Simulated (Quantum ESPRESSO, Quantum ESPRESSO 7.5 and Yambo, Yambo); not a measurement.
# A GW chain in Yambo: CdCl2 (1T monolayer)

Aim: the G0W0 gap of CdCl2 (1T monolayer) on PBE, step by step.

Main program and level: Quantum ESPRESSO 7.5 and Yambo 5.3.0; PBE and many-body steps on it, plane waves.

**1. The starting structure**

The cell holds 3 atoms: 1 Cd and 2 Cl. Its edges and angles: a = 3.905 Å, b = 3.905 Å, c = 15.000 Å, α = 90.0°, β = 90.0°, γ = 120.0°. Vacuum lies along c.

The structure was relaxed with PBE. The runs that relaxed it are not among those shown.

**2. Ground state**

This step: Quantum ESPRESSO 7.5; DFT, PBE, plane waves, norm-conserving pseudopotentials.

The ground-state density comes first.

pw.in reads:

```
&control
  calculation = 'scf'
  prefix = 'x'
  outdir = 'o'
  pseudo_dir = 'pseudo'
/
&system
  ibrav = 0
  nat = 3
  ntyp = 2
  ecutwfc = 94.0
  nbnd = 22
  force_symmorphic = .true.
/
&electrons
  conv_thr = 1e-10
  electron_maxstep = 80
  mixing_beta = 0.5
/
ATOMIC_SPECIES
  Cd 112.41 Cd.upf
  Cl 35.45 Cl.upf
CELL_PARAMETERS angstrom
  3.9045646920 -0.0000000000 0.0000000000
  -1.9522823460 3.3814522140 0.0000000000
  0.0000000000 0.0000000000 15.0000000000
ATOMIC_POSITIONS crystal
  Cd 0.0000000000 0.0000000000 0.5000000000
  Cl 0.3333333333 0.6666666667 0.5957725174
  Cl 0.6666666667 0.3333333333 0.4042274826
K_POINTS automatic
  9 9 1 0 0 0
```

On the command line:

```bash
$ OMP_NUM_THREADS=1 mpirun -n 4 pw.x -nk 4 -in pw.in > pw.out
```

The program printed:

```text
Program PWSCF v.7.5 starts

     This program is part of the open-source Quantum ESPRESSO suite
     for quantum simulation of materials; please cite
         "P. Giannozzi et al., J. Phys.:Condens. Matter 21 395502 (2009);
         "P. Giannozzi et al., J. Phys.:Condens. Matter 29 465901 (2017);
         "P. Giannozzi et al., J. Chem. Phys. 152 154105 (2020);
     in publications or presentations arising from this work. More details at
     Message from routine setup:
     using ibrav=0 with symmetry is DISCOURAGED, use correct ibrav instead

     G-vector sticks info

     bravais-lattice index     =            0
     lattice parameter (alat)  =       7.3786  a.u.
     unit-cell volume          =    1336.4839 (a.u.)^3
     number of atoms/cell      =            3
     number of atomic types    =            2
     number of electrons       =        34.00
     number of Kohn-Sham states=           22
     kinetic-energy cutoff     =      94.0000  Ry
     charge density cutoff     =     376.0000  Ry
     scf convergence threshold =      1.0E-10
     mixing beta               =       0.5000
     number of iterations used =            8  plain     mixing
     Exchange-correlation= PBE
                           (   1   4   3   4   0   0   0)

     celldm(1)=   7.378558  celldm(2)=   0.000000  celldm(3)=   0.000000
     celldm(4)=   0.000000  celldm(5)=   0.000000  celldm(6)=   0.000000

     crystal axes: (cart. coord. in units of alat)
               a(1) = (   1.000000  -0.000000   0.000000 )
               a(2) = (  -0.500000   0.866025   0.000000 )
               a(3) = (   0.000000   0.000000   3.841657 )

     reciprocal axes: (cart. coord. in units 2 pi/alat)
               b(1) = (  1.000000  0.577350 -0.000000 )
               b(2) = (  0.000000  1.154701 -0.000000 )
               b(3) = ( -0.000000 -0.000000  0.260304 )
     Pseudo is Norm-conserving + core correction, Zval = 20.0
     Generated using ONCVPSP code by D. R. Hamann
     Using radial grid of 1368 points,  6 beta functions with:
     Pseudo is Norm-conserving + core correction, Zval =  7.0
     Generated using ONCVPSP code by D. R. Hamann
     Using radial grid of 1028 points,  6 beta functions with:
     Cd               20.00   112.41000     Cd( 1.00)
     Cl                7.00    35.45000     Cl( 1.00)

     12 Sym. Ops., with inversion, found

   Cartesian axes

     site n.     atom                  positions (alat units)
         1        Cd     tau(   1) = (   0.0000000   0.0000000   1.9208287  )
         2        Cl     tau(   2) = (  -0.0000000   0.5773503   2.2887539  )
         3        Cl     tau(   3) = (   0.5000000   0.2886751   1.5529035  )

     number of k points=    12
                       cart. coord. in units 2pi/alat
        k(    1) = (   0.0000000   0.0000000   0.0000000), wk =   0.0246914
        k(    2) = (   0.0000000   0.1283001   0.0000000), wk =   0.1481481
        k(    3) = (   0.0000000   0.2566001   0.0000000), wk =   0.1481481
        k(    4) = (   0.0000000   0.3849002   0.0000000), wk =   0.1481481
        k(    5) = (   0.0000000   0.5132002   0.0000000), wk =   0.1481481
        k(    6) = (   0.1111111   0.1924501   0.0000000), wk =   0.1481481
        k(    7) = (   0.1111111   0.3207501   0.0000000), wk =   0.2962963
        k(    8) = (   0.1111111   0.4490502   0.0000000), wk =   0.2962963
        k(    9) = (   0.1111111   0.5773503   0.0000000), wk =   0.1481481
        k(   10) = (   0.2222222   0.3849002   0.0000000), wk =   0.1481481
        k(   11) = (   0.2222222   0.5132002   0.0000000), wk =   0.2962963
        k(   12) = (   0.3333333   0.5773503   0.0000000), wk =   0.0493827

     Dense  grid:   164551 G-vectors     FFT dimensions: (  45,  45, 180)

     Initial potential from superposition of free atoms

     starting charge      33.9997, renormalised to      34.0000
     Starting wfcs are   18 randomized atomic wfcs +    4 random wfcs

     per-process dynamical memory:   112.1 Mb

     Self-consistent Calculation

     iteration #  1     ecut=    94.00 Ry     beta= 0.50

     Threshold (ethr) on eigenvalues was too large:
     Diagonalizing with lowered threshold

     total energy              =    -416.46178813 Ry
     estimated scf accuracy    <       0.15149325 Ry

     iteration #  2     ecut=    94.00 Ry     beta= 0.50

     total energy              =    -416.50068752 Ry
     estimated scf accuracy    <       0.02376433 Ry

     iteration #  3     ecut=    94.00 Ry     beta= 0.50

     total energy              =    -416.50465540 Ry
     estimated scf accuracy    <       0.00174795 Ry

     iteration #  4     ecut=    94.00 Ry     beta= 0.50

     total energy              =    -416.50487415 Ry
     estimated scf accuracy    <       0.00012928 Ry

     iteration #  5     ecut=    94.00 Ry     beta= 0.50

     total energy              =    -416.50489275 Ry
     estimated scf accuracy    <       0.00001038 Ry

     iteration #  6     ecut=    94.00 Ry     beta= 0.50

     total energy              =    -416.50489418 Ry
     estimated scf accuracy    <       0.00000037 Ry

     iteration #  7     ecut=    94.00 Ry     beta= 0.50

     total energy              =    -416.50489434 Ry
     estimated scf accuracy    <       0.00000002 Ry

     iteration #  8     ecut=    94.00 Ry     beta= 0.50

     total energy              =    -416.50489434 Ry
     estimated scf accuracy    <          9.2E-09 Ry

     iteration #  9     ecut=    94.00 Ry     beta= 0.50

     total energy              =    -416.50489434 Ry
     estimated scf accuracy    <          3.9E-10 Ry

     iteration # 10     ecut=    94.00 Ry     beta= 0.50

     total energy              =    -416.50489434 Ry
     estimated scf accuracy    <          5.5E-10 Ry

     iteration # 11     ecut=    94.00 Ry     beta= 0.50

     End of self-consistent calculation

          k = 0.0000 0.0000 0.0000 ( 20595 PWs)   bands (ev):

  -103.6555 -64.7358 -64.7270 -64.7270 -16.9603 -16.4455  -9.9212  -9.9212
    -9.7349  -9.5406  -9.5406  -6.0193  -4.1112  -4.0961  -4.0961  -3.5898
    -3.5898   0.3138   2.6625   4.1264   4.4000   5.8801

          k = 0.0000 0.1283 0.0000 ( 20603 PWs)   bands (ev):

  -103.6555 -64.7358 -64.7271 -64.7270 -16.9143 -16.4440  -9.8995  -9.8863
    -9.7091  -9.5509  -9.5421  -6.0611  -4.3648  -4.1910  -4.0633  -3.8178
    -3.5972   0.6170   3.0407   4.1827   4.5335   5.2017

          k = 0.0000 0.2566 0.0000 ( 20590 PWs)   bands (ev):

  -103.6555 -64.7358 -64.7274 -64.7271 -16.7931 -16.4416  -9.8544  -9.8001
    -9.6390  -9.5722  -9.5321  -6.2078  -4.9251  -4.4310  -4.2848  -3.9300
    -3.6101   1.1548   3.5661   4.4047   4.9252   5.1937

          k = 0.0000 0.3849 0.0000 ( 20584 PWs)   bands (ev):

     [... further k-points ...]

     highest occupied, lowest unoccupied level (ev):    -3.5898    0.3138

!    total energy              =    -416.50489434 Ry
     estimated scf accuracy    <          4.3E-12 Ry

     The total energy is the sum of the following terms:
     one-electron contribution =   -1075.94489084 Ry
     hartree contribution      =     536.97704646 Ry
     xc contribution           =     -66.40530807 Ry
     ewald contribution        =     188.86825810 Ry

     convergence has been achieved in  11 iterations

     XML data file, charge density, pseudopotentials, collected wavefunctions

=------------------------------------------------------------------------------=
   JOB DONE.
=------------------------------------------------------------------------------=
```

Elapsed: 25 s, on 4 MPI ranks of Arm Neoverse V2, shared host; peak memory 0.71 GiB; 1.7 min of CPU time.

Numbers from this step:

```yaml
total_energy: -5666.8378 eV
gap: 3.904 eV
k_of_the_valence_top: 0, 0, 0
k_of_the_conduction_bottom: 0, 0, 0
least_direct_gap: 3.904 eV
```

The gap is direct, at Γ.

**3. Bands along the symmetry lines**

The cheap functional maps the bands first; the places of the edges decide which points the dearer methods must see.

pw.in reads:

```
&control
  calculation = 'bands'
  prefix = 'x'
  outdir = 'o'
  pseudo_dir = 'pseudo'
/
&system
  ibrav = 0
  nat = 3
  ntyp = 2
  ecutwfc = 94.0
  nbnd = 23
  force_symmorphic = .true.
/
&electrons
  conv_thr = 1e-9
  electron_maxstep = 80
  diago_full_acc = .true.
  diago_thr_init = 5e-6
/
ATOMIC_SPECIES
  Cd 112.41 Cd.upf
  Cl 35.45 Cl.upf
CELL_PARAMETERS angstrom
  3.9045646920 -0.0000000000 0.0000000000
  -1.9522823460 3.3814522140 0.0000000000
  0.0000000000 0.0000000000 15.0000000000
ATOMIC_POSITIONS crystal
  Cd 0.0000000000 0.0000000000 0.5000000000
  Cl 0.3333333333 0.6666666667 0.5957725174
  Cl 0.6666666667 0.3333333333 0.4042274826
K_POINTS crystal
  25
  0.00000000 0.00000000 0.00000000 1
  0.06250000 0.00000000 0.00000000 1
  0.12500000 0.00000000 0.00000000 1
  0.18750000 0.00000000 0.00000000 1
  0.25000000 0.00000000 0.00000000 1
  0.31250000 0.00000000 0.00000000 1
  0.37500000 0.00000000 0.00000000 1
  0.43750000 0.00000000 0.00000000 1
  0.50000000 0.00000000 0.00000000 1
  0.47916667 0.04166667 0.00000000 1
  0.45833333 0.08333333 0.00000000 1
  0.43750000 0.12500000 0.00000000 1
  0.41666666 0.16666666 0.00000000 1
  0.39583333 0.20833333 0.00000000 1
  0.37500000 0.25000000 0.00000000 1
  0.35416666 0.29166666 0.00000000 1
  0.33333333 0.33333333 0.00000000 1
  0.29166666 0.29166666 0.00000000 1
  0.25000000 0.25000000 0.00000000 1
  0.20833333 0.20833333 0.00000000 1
  0.16666666 0.16666666 0.00000000 1
  0.12500000 0.12500000 0.00000000 1
  0.08333333 0.08333333 0.00000000 1
  0.04166667 0.04166667 0.00000000 1
  0.00000000 0.00000000 0.00000000 1
```

The program printed:

```text
[banner, memory and clock lines left out]
Program PWSCF v.7.5 starts

     Atomic positions and unit cell read from directory:
     o/x.save/

     Message from routine setup:
     using ibrav=0 with symmetry is DISCOURAGED, use correct ibrav instead

     G-vector sticks info

     bravais-lattice index     =            0
     lattice parameter (alat)  =       7.3786  a.u.
     unit-cell volume          =    1336.4839 (a.u.)^3
     number of atoms/cell      =            3
     number of atomic types    =            2
     number of electrons       =        34.00
     number of Kohn-Sham states=           23
     kinetic-energy cutoff     =      94.0000  Ry
     charge density cutoff     =     376.0000  Ry
     Exchange-correlation= PBE
                           (   1   4   3   4   0   0   0)

     celldm(1)=   7.378558  celldm(2)=   0.000000  celldm(3)=   0.000000
     celldm(4)=   0.000000  celldm(5)=   0.000000  celldm(6)=   0.000000

     crystal axes: (cart. coord. in units of alat)
               a(1) = (   1.000000  -0.000000   0.000000 )
               a(2) = (  -0.500000   0.866025   0.000000 )
               a(3) = (   0.000000   0.000000   3.841657 )

     reciprocal axes: (cart. coord. in units 2 pi/alat)
               b(1) = (  1.000000  0.577350 -0.000000 )
               b(2) = (  0.000000  1.154701 -0.000000 )
               b(3) = ( -0.000000 -0.000000  0.260304 )
     Pseudo is Norm-conserving + core correction, Zval = 20.0
     Generated using ONCVPSP code by D. R. Hamann
     Using radial grid of 1368 points,  6 beta functions with:
     Pseudo is Norm-conserving + core correction, Zval =  7.0
     Generated using ONCVPSP code by D. R. Hamann
     Using radial grid of 1028 points,  6 beta functions with:
     Cd               20.00   112.41000     Cd( 1.00)
     Cl                7.00    35.45000     Cl( 1.00)

     12 Sym. Ops., with inversion, found

   Cartesian axes

     site n.     atom                  positions (alat units)
         1        Cd     tau(   1) = (   0.0000000   0.0000000   1.9208287  )
         2        Cl     tau(   2) = (  -0.0000000   0.5773503   2.2887539  )
         3        Cl     tau(   3) = (   0.5000000   0.2886751   1.5529035  )

     number of k points=    25
                       cart. coord. in units 2pi/alat
        k(    1) = (   0.0000000   0.0000000   0.0000000), wk =   0.0800000
        k(    2) = (   0.0625000   0.0360844   0.0000000), wk =   0.0800000
        k(    3) = (   0.1250000   0.0721688   0.0000000), wk =   0.0800000
[...]
[... 13 further rows ...]
        k(   24) = (   0.0416667   0.0721688   0.0000000), wk =   0.0800000
        k(   25) = (   0.0000000   0.0000000   0.0000000), wk =   0.0800000

     Dense  grid:   164551 G-vectors     FFT dimensions: (  45,  45, 180)

     The potential is recalculated from file :
     o/x.save/charge-density

     Starting wfcs are   18 randomized atomic wfcs +    5 random wfcs

     Band Structure Calculation

     End of band structure calculation

          k = 0.0000 0.0000 0.0000 ( 20595 PWs)   bands (ev):

  -103.6556 -64.7359 -64.7270 -64.7270 -16.9603 -16.4455  -9.9213  -9.9213
    -9.7349  -9.5407  -9.5407  -6.0193  -4.1112  -4.0961  -4.0961  -3.5898
    -3.5898   0.3138   2.6625   4.1264   4.3999   5.6531   5.6531

          k = 0.0625 0.0361 0.0000 ( 20615 PWs)   bands (ev):

  -103.6556 -64.7359 -64.7270 -64.7270 -16.9454 -16.4450  -9.9140  -9.9100
[...]
-3.5924   0.4182   2.7912   4.1488   4.4425   5.4300   5.7106

          k = 0.1250 0.0722 0.0000 ( 20615 PWs)   bands (ev):

[...]
-3.5988   0.6852   3.1267   4.1912   4.5686   5.1518   5.8644

[...]
k = 0.0417 0.0722 0.0000 ( 20613 PWs)   bands (ev):

[...]
-3.5985   0.4512   2.8325   4.1553   4.4566   5.3811   5.7291

          k = 0.0000 0.0000 0.0000 ( 20595 PWs)   bands (ev):

  -103.6556 -64.7359 -64.7270 -64.7270 -16.9603 -16.4455  -9.9213  -9.9213
    -9.7349  -9.5407  -9.5407  -6.0193  -4.1112  -4.0961  -4.0961  -3.5898
    -3.5898   0.3138   2.6625   4.1264   4.4000   5.6531   5.6531

     XML data file, pseudopotentials, collected wavefunctions
```

Elapsed: 17 s, on 4 MPI ranks; peak memory 0.57 GiB.

Numbers from this step:

* gap: 3.904 eV
* k of the valence top: 0, 0, 0
* k of the conduction bottom: 0, 0, 0
* least direct gap: 3.904 eV

The gap is 3.904 eV, as in the run before at this level.

The electronic bands at the labelled points (eV, zero at the top of the highest filled band):

| point | band 14 | band 15 | band 16 | band 17 | band 18 | band 19 | band 20 | band 21 |
| --- | --- | --- | --- | --- | --- | --- | --- | --- |
| Γ | -0.51 | -0.51 | 0.00 | 0.00 | 3.90 | 6.25 | 7.72 | 7.99 |
| halfway | -0.91 | -0.79 | -0.31 | -0.02 | 4.84 | 7.16 | 8.18 | 8.65 |
| M | -1.31 | -1.09 | -0.12 | -0.04 | 4.79 | 7.13 | 9.40 | 9.56 |
| halfway | -1.59 | -1.19 | -0.23 | -0.12 | 5.08 | 7.76 | 9.13 | 9.68 |
| K | -1.87 | -1.54 | -0.22 | -0.22 | 5.30 | 8.64 | 8.64 | 9.62 |
| halfway | -1.35 | -0.68 | -0.27 | -0.17 | 5.01 | 7.79 | 7.89 | 8.86 |
| Γ | -0.51 | -0.51 | 0.00 | 0.00 | 3.90 | 6.25 | 7.72 | 7.99 |

**4. Empty states on the mesh, 6×6×1 mesh, 535 bands**

The sums over transitions need many empty states on a uniform mesh; this step solves for them.

pw.in reads:

```
&control
  calculation = 'nscf'
  prefix = 'x'
  outdir = 'o'
  pseudo_dir = 'pseudo'
/
&system
  ibrav = 0
  nat = 3
  ntyp = 2
  ecutwfc = 94.0
  nbnd = 535
  force_symmorphic = .true.
/
&electrons
  conv_thr = 1e-9
  electron_maxstep = 80
  diago_full_acc = .true.
  diago_thr_init = 5e-6
/
ATOMIC_SPECIES
  Cd 112.41 Cd.upf
  Cl 35.45 Cl.upf
CELL_PARAMETERS angstrom
  3.9045646920 -0.0000000000 0.0000000000
  -1.9522823460 3.3814522140 0.0000000000
  0.0000000000 0.0000000000 15.0000000000
ATOMIC_POSITIONS crystal
  Cd 0.0000000000 0.0000000000 0.5000000000
  Cl 0.3333333333 0.6666666667 0.5957725174
  Cl 0.6666666667 0.3333333333 0.4042274826
K_POINTS automatic
  6 6 1 0 0 0
```

The program printed:

```text
[banner, memory and clock lines left out]
Program PWSCF v.7.5 starts

     Atomic positions and unit cell read from directory:
     o/x.save/

     Message from routine setup:
     using ibrav=0 with symmetry is DISCOURAGED, use correct ibrav instead

     G-vector sticks info

     bravais-lattice index     =            0
     lattice parameter (alat)  =       7.3786  a.u.
     unit-cell volume          =    1336.4839 (a.u.)^3
     number of atoms/cell      =            3
     number of atomic types    =            2
     number of electrons       =        34.00
     number of Kohn-Sham states=          535
     kinetic-energy cutoff     =      94.0000  Ry
     charge density cutoff     =     376.0000  Ry
     Exchange-correlation= PBE
                           (   1   4   3   4   0   0   0)

     celldm(1)=   7.378558  celldm(2)=   0.000000  celldm(3)=   0.000000
     celldm(4)=   0.000000  celldm(5)=   0.000000  celldm(6)=   0.000000

     crystal axes: (cart. coord. in units of alat)
               a(1) = (   1.000000  -0.000000   0.000000 )
               a(2) = (  -0.500000   0.866025   0.000000 )
               a(3) = (   0.000000   0.000000   3.841657 )

     reciprocal axes: (cart. coord. in units 2 pi/alat)
               b(1) = (  1.000000  0.577350 -0.000000 )
               b(2) = (  0.000000  1.154701 -0.000000 )
               b(3) = ( -0.000000 -0.000000  0.260304 )
     Pseudo is Norm-conserving + core correction, Zval = 20.0
     Generated using ONCVPSP code by D. R. Hamann
     Using radial grid of 1368 points,  6 beta functions with:
     Pseudo is Norm-conserving + core correction, Zval =  7.0
     Generated using ONCVPSP code by D. R. Hamann
     Using radial grid of 1028 points,  6 beta functions with:
     Cd               20.00   112.41000     Cd( 1.00)
     Cl                7.00    35.45000     Cl( 1.00)

     12 Sym. Ops., with inversion, found

   Cartesian axes

     site n.     atom                  positions (alat units)
         1        Cd     tau(   1) = (   0.0000000   0.0000000   1.9208287  )
         2        Cl     tau(   2) = (  -0.0000000   0.5773503   2.2887539  )
         3        Cl     tau(   3) = (   0.5000000   0.2886751   1.5529035  )

     number of k points=     7
                       cart. coord. in units 2pi/alat
        k(    1) = (   0.0000000   0.0000000   0.0000000), wk =   0.0555556
        k(    2) = (   0.0000000   0.1924501   0.0000000), wk =   0.3333333
        k(    3) = (   0.0000000   0.3849002   0.0000000), wk =   0.3333333
        k(    4) = (   0.0000000  -0.5773503   0.0000000), wk =   0.1666667
        k(    5) = (   0.1666667   0.2886751   0.0000000), wk =   0.3333333
        k(    6) = (   0.1666667   0.4811252   0.0000000), wk =   0.6666667
        k(    7) = (   0.3333333   0.5773503   0.0000000), wk =   0.1111111

     Dense  grid:   164551 G-vectors     FFT dimensions: (  45,  45, 180)

     The potential is recalculated from file :
     o/x.save/charge-density

     Starting wfcs are   18 randomized atomic wfcs +  517 random wfcs

     Band Structure Calculation

     End of band structure calculation

          k = 0.0000 0.0000 0.0000 ( 20595 PWs)   bands (ev):

  -103.6556 -64.7359 -64.7270 -64.7270 -16.9603 -16.4455  -9.9213  -9.9213
    -9.7349  -9.5407  -9.5407  -6.0193  -4.1112  -4.0961  -4.0961  -3.5898
    -3.5898   0.3137   2.6625   4.1264   4.3999   5.6531   5.6531   5.8815
[...]
[... 55 further rows ...]
[...]
107.0017 107.0017 107.0472 107.2495 107.2495 107.2965 107.6630

          k = 0.0000 0.1925 0.0000 ( 20610 PWs)   bands (ev):

[...]
[... 55 further rows ...]
[...]
107.3627 107.4473 107.5295 107.6310 107.8255 107.8820 108.1383

          k = 0.0000 0.3849 0.0000 ( 20584 PWs)   bands (ev):

[...]
24.8682  25.4252  25.6410  25.8169  26.0554  26.3578  26.4900  26.6756
     [... 55 further rows ...]
   106.7045 106.8058 106.9218 107.0613 107.1899 107.3048 107.3137 107.5261
   107.6805 107.7393 107.9835 108.3772 108.4217 108.4805 108.7008

          k = 0.0000-0.5774 0.0000 ( 20568 PWs)   bands (ev):

     [... further k-points ...]

     highest occupied, lowest unoccupied level (ev):    -3.5898    0.3137

     XML data file, pseudopotentials, collected wavefunctions
```

The job ended after 6.2 min (4 MPI ranks; peak memory 3.9 GiB).

This step gave:

* gap: 3.904 eV
* k of the valence top: 0, 0, 0
* k of the conduction bottom: 0, 0, 0
* least direct gap: 3.904 eV
* k points computed: 7
* lowest point of the top converged band, above the valence top: 111.2528 eV

On this mesh the gap is 3.904 eV.

[end of part 1 of 2]

[Paths, hosts, dates, memory and timing lines, banners, echoed tables and standing remarks are left out of the program output.]

[Logs are printed without paths, hosts, clocks, repeated set-up lines and the standing remarks that a program may print on its own settings, such as how far it seeks lower states.]

[Runs of the session that timed out or met a known fault of the program may be left out.]

[Hosts, paths, dates, database ids (printed as entryN), source tags and the programs' standing remarks are cut or masked in the printed files.]
